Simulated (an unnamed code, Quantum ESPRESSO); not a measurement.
# Complex bands of KCl, rock salt type, lattice constant set to 6.096 Å, part 2 of 2

Wanted: the complex band structure of KCl, rock salt type, lattice constant set to 6.096 Å, as for a tunnel barrier.

Quantum ESPRESSO 7.5; plane-wave DFT, LDA, GBRV ultrasoft pseudopotentials; cross-check by the unnamed code with PAW datasets.

So far. Step 2 (SCF with pw.x): The run needed 12 iterations to bring the estimated error under 1e-09 Ry.

The structure was built from a prototype and need not be the compound's stable phase.

### Step 5. The same in the unnamed code

A second code with its own PAW datasets, on the same atoms.

Level of this step: plane-wave DFT, LDA, unnamed-code PAW (unnamed code).

input.yaml reads:

```yaml
crystal:
  lattice:
    - [4.3105229381, 0.0, 0.0]
    - [0.0, 4.3105229381, 0.0]
    - [0.0, 0.0, 6.096]
  atoms:
    - { symbol: K, position: [0.0, 0.0, 0.0] }
    - { symbol: Cl, position: [0.5, 0.5, 0.0] }
    - { symbol: K, position: [0.5, 0.5, 0.5] }
    - { symbol: Cl, position: [0.0, 0.0, 0.5] }
kpoints:
  mp_grid: { grid: [6, 6, 4] }
hamiltonian:
  xc: lda
scf:
  occupations: { method: fixed }
  convergence: { dr2_threshold: 1.0e-09 }
output:
  transmission:
    leads: [[0, 0]]
    kpoints: [[0, 0], [0.5, 0], [0.5, 0.5], [0.25, 0]]
    e_range: [-1.92, 7.44]
    de: 0.24
```

The run is started by

```bash
$ dft run input.yaml --threads 2 --pin off --max-ram 4096MiB --backend cpu --events-out ev --progress --plain --runs-dir out
```

Wall time 9.9 s (2 threads of Intel Xeon 6975P-C (Granite Rapids), shared host); peak memory 0.57 GiB.

Numbers from this step:

| Item | Value |
| --- | --- |
| free energy | -5088.5830 eV |
| gap by band count | 5.075 eV |
| symmetry operations | 32 |
| slowest decay at the grid energy nearest mid-gap | 0.3546 Å⁻¹ |
| peak of the smallest κ at the zone centre | 0.3561 Å⁻¹ |
| peak of the smallest κ at (1/2, 1/2) | 0.4837 Å⁻¹ |
| peak of the smallest κ at (1/4, 0) | 0.4312 Å⁻¹ |
| valence top, on the run's zero | 1.268 eV |

K across = (0, 0) in the cell's reciprocal vectors; values within 0.0025 1/Å of each other count once, columns are sorted by size at each energy, a dash where no further value was kept. The Im kz of the slowest decaying states by energy, zero at the highest filled level of the SCF mesh:

```
energy (eV)  decay 1 (Å⁻¹)  decay 2 (Å⁻¹)  decay 3 (Å⁻¹)
      -1.92          0.452           1.06              -
      -1.44          0.366          0.989           1.46
      -0.96          0.176          0.890           1.41
      -0.48          0.311          0.718           1.37
      -0.24          0.381          0.803           1.34
       0.00        0.00273         0.0058          0.426
       0.24          0.177          0.440          0.458
       0.72          0.274          0.501          0.609
       1.20          0.320          0.529          0.672
       1.68          0.345          0.547          0.700
       2.16          0.355          0.558          0.710
       2.64          0.355          0.564          0.709
       2.88          0.350          0.565          0.705
       3.36          0.334          0.565          0.692
       3.84          0.305          0.562          0.673
       4.32          0.256          0.555          0.648
       4.80          0.166          0.545          0.617
       5.28          0.492          0.532          0.581
       5.76          0.306          0.515          0.538
       6.00          0.133          0.506          0.514
       6.48          0.458          0.485          0.565
       6.96          0.390          0.460          0.500
       7.44          0.300          0.430          0.435
```

K across = (0, 0) in the cell's reciprocal vectors. The Re kz of states that move upwards by energy, zero at the highest filled level of the SCF mesh:

```
energy (eV)  channel 1 (Å⁻¹)  channel 2 (Å⁻¹)  channel 3 (Å⁻¹)
      -1.92                -                -                -
      -1.44                -                -                -
      -0.96                -                -                -
      -0.48           -0.317                -                -
      -0.24           -0.204            0.183            0.183
       0.00                -                -                -
       0.24                -                -                -
       0.72                -                -                -
       1.20                -                -                -
       1.68                -                -                -
       2.16                -                -                -
       2.64                -                -                -
       2.88                -                -                -
       3.36                -                -                -
       3.84                -                -                -
       4.32                -                -                -
       4.80                -                -                -
       5.28            0.153                -                -
       5.76            0.301                -                -
       6.00            0.363                -                -
       6.48            0.375            0.477                -
       6.96           -0.473           -0.443                -
       7.44           -0.333           -0.320                -
```

K across = (1/2, 0) in the cell's reciprocal vectors; values within 0.0025 1/Å of each other count once, columns are sorted by size at each energy, a dash where no further value was kept. Table of Im kz of the slowest decaying states by energy, zero at the highest filled level of the SCF mesh:

```
energy (eV)  decay 1 (Å⁻¹)  decay 2 (Å⁻¹)  decay 3 (Å⁻¹)
      -1.92          0.387          0.942           1.00
      -1.68          0.320          0.902          0.962
      -1.44          0.204          0.855          0.917
      -1.20          0.798          0.861              -
      -0.96          0.147          0.723          0.789
      -0.72          0.296          0.610          0.680
      -0.48          0.315          0.391              -
      -0.24          0.346          0.553          0.579
       0.00          0.408          0.655          0.703
       0.24          0.440          0.710          0.764
       0.72          0.481          0.768          0.827
       0.96          0.496          0.783          0.845
       1.20          0.507          0.794          0.857
       1.44          0.517          0.801          0.866
       1.68          0.525          0.805          0.871
       1.92          0.531          0.806          0.874
       2.16          0.536          0.805          0.875
       2.40          0.539          0.803          0.874
       2.64          0.542          0.798          0.871
       2.88          0.543          0.792          0.867
       3.12          0.544          0.785          0.862
       3.36          0.544          0.776          0.856
       3.60          0.543          0.765          0.849
       3.84          0.542          0.753          0.840
       4.08          0.540          0.740          0.831
       4.32          0.537          0.725          0.820
       4.56          0.535          0.708          0.809
       4.80          0.532          0.688          0.797
       5.28          0.531          0.639          0.769
       5.52          0.537          0.602          0.754
       5.76          0.553          0.738           1.02
       6.00          0.534          0.721          0.978
       6.24          0.512          0.702          0.933
       6.48          0.487          0.682          0.884
       6.72          0.456          0.661          0.833
       6.96          0.415          0.639          0.778
       7.20          0.352          0.615          0.722
       7.44          0.116          0.589          0.664
```

K across = (1/2, 1/2) in the cell's reciprocal vectors; values within 0.0025 1/Å of each other count once, columns are sorted by size at each energy, a dash where no further value was kept. Im kz of the slowest decaying states against energy, zero at the highest filled level of the SCF mesh:

```
energy (eV)  decay 1 (Å⁻¹)  decay 2 (Å⁻¹)  decay 3 (Å⁻¹)
      -1.92          0.480          0.995              -
      -1.68          0.448          0.952              -
      -1.44          0.408          0.901              -
      -1.20          0.359          0.837              -
      -0.96          0.289          0.532          0.955
      -0.72          0.168           1.03              -
      -0.48           1.07              -              -
      -0.24         0.0580         0.0836           1.10
       0.00          0.238          0.339           1.12
       0.24          0.309          0.431           1.14
       0.72          0.386          0.519           1.16
       0.96          0.410          0.542           1.16
       1.20          0.429          0.556           1.17
       1.44          0.443          0.565           1.17
       1.68          0.455          0.570           1.18
       1.92          0.464          0.570           1.18
       2.16          0.471          0.568           1.18
       2.40          0.477          0.563           1.17
       2.64          0.480          0.555           1.17
       2.88          0.483          0.545           1.17
       3.12          0.484          0.533           1.17
       3.36          0.483          0.519           1.16
       3.60          0.482          0.503           1.16
       3.84          0.480          0.484           1.15
       4.08          0.463          0.476           1.14
       4.32          0.440          0.472           1.14
       4.56          0.413          0.466           1.13
       4.80          0.383          0.459           1.12
       5.28          0.308          0.443           1.10
       5.52          0.258          0.433           1.09
       5.76          0.194          0.422           1.08
       6.00         0.0847          0.409           1.07
       6.24          0.395           1.06           1.48
       6.48          0.379           1.03           1.05
       6.72          0.361          0.990           1.04
       6.96          0.341          0.952           1.02
       7.20          0.318          0.912           1.01
       7.44          0.290          0.870          0.994
```

K across = (1/4, 0) in the cell's reciprocal vectors; values within 0.0025 1/Å of each other count once, columns are sorted by size at each energy, a dash where no further value was kept. Table of Im kz of the slowest decaying states by energy, zero at the highest filled level of the SCF mesh:

```
energy (eV)  decay 1 (Å⁻¹)  decay 2 (Å⁻¹)  decay 3 (Å⁻¹)
      -1.92          0.428           1.00           1.03
      -1.44          0.320          0.921          0.953
      -0.96          0.809          0.842              -
      -0.48          0.150          0.607          0.614
      -0.24          0.347          0.510          0.724
       0.00          0.185          0.454          0.483
       0.24          0.278          0.493          0.583
       0.72          0.354          0.520          0.672
       1.20          0.393          0.541          0.710
       1.68          0.416          0.555          0.726
       2.16          0.427          0.564          0.728
       2.64          0.431          0.569          0.721
       2.88          0.430          0.569          0.715
       3.36          0.424          0.568          0.698
       3.84          0.410          0.564          0.674
       4.32          0.388          0.556          0.644
       4.80          0.354          0.546          0.608
       5.28          0.301          0.532          0.565
       5.76          0.205          0.514          0.595
       6.00          0.102          0.486          0.506
       6.48          0.423          0.435          0.485
       6.96          0.347          0.459          0.464
       7.44          0.115          0.235          0.391
```

### Step 6. The arithmetic

T falls as exp(−2κd). With κ = 0.355 1/Å, 10 Å of barrier pass exp(−2 × 0.355 × 10) = 8.3e-4 of that channel, interfaces aside.

### Step 7. Summary of results

- gap on the SCF mesh: 5.07 eV
- smallest κ at mid-gap among the four k points, at the zone centre: 0.355 Å⁻¹
- peak of the smallest κ in the stop band at the zone centre: 0.356 Å⁻¹
- peak of the smallest κ in the stop band at (1/2, 0): 0.553 Å⁻¹
- peak of the smallest κ in the stop band at (1/2, 1/2): 0.484 Å⁻¹
- peak of the smallest κ in the stop band at (1/4, 0): 0.431 Å⁻¹
- energy of the peak at the zone centre, over the highest filled level: 2.40 eV
- peak at the zone centre by the unnamed code: 0.356 Å⁻¹

With a gap of 5.07 eV on the mesh, the smallest κ at mid-gap among the four k points, at the zone centre is 0.355 Å⁻¹ (LDA, GBRV ultrasoft). For a barrier with the Fermi level at mid-gap the slowest state found, at the zone centre, loses a factor of ten in probability every 3.2 Å or so. Stop bands away from the zone centre are mostly wider than the gap, so their peaks can lie above the conduction bottom. At the zone centre pwcond's peak is 0.356 and the unnamed code's 0.356 1/Å, 0 % apart. The cell is the a/√2 one, turned by 45°, with two primitive cells, so X along [001] folds onto kz = 0. A semilocal gap is too small, often by a third to a half and by more in narrow-gap crystals, so real barriers decay faster.

[Logs are printed without paths, hosts, clocks, repeated set-up lines and the standing remarks that a program may print on its own settings, such as how far it seeks lower states.]

[Hosts, paths, dates, database ids (printed as entryN), source tags and the programs' standing remarks are cut or masked in the printed files.]

[Maps of the electrostatic potential energy from the unnamed code leave out the sawtooth potential of an applied field or a dipole correction, so their vacuum need not be flat; planar profiles and work functions include it.]
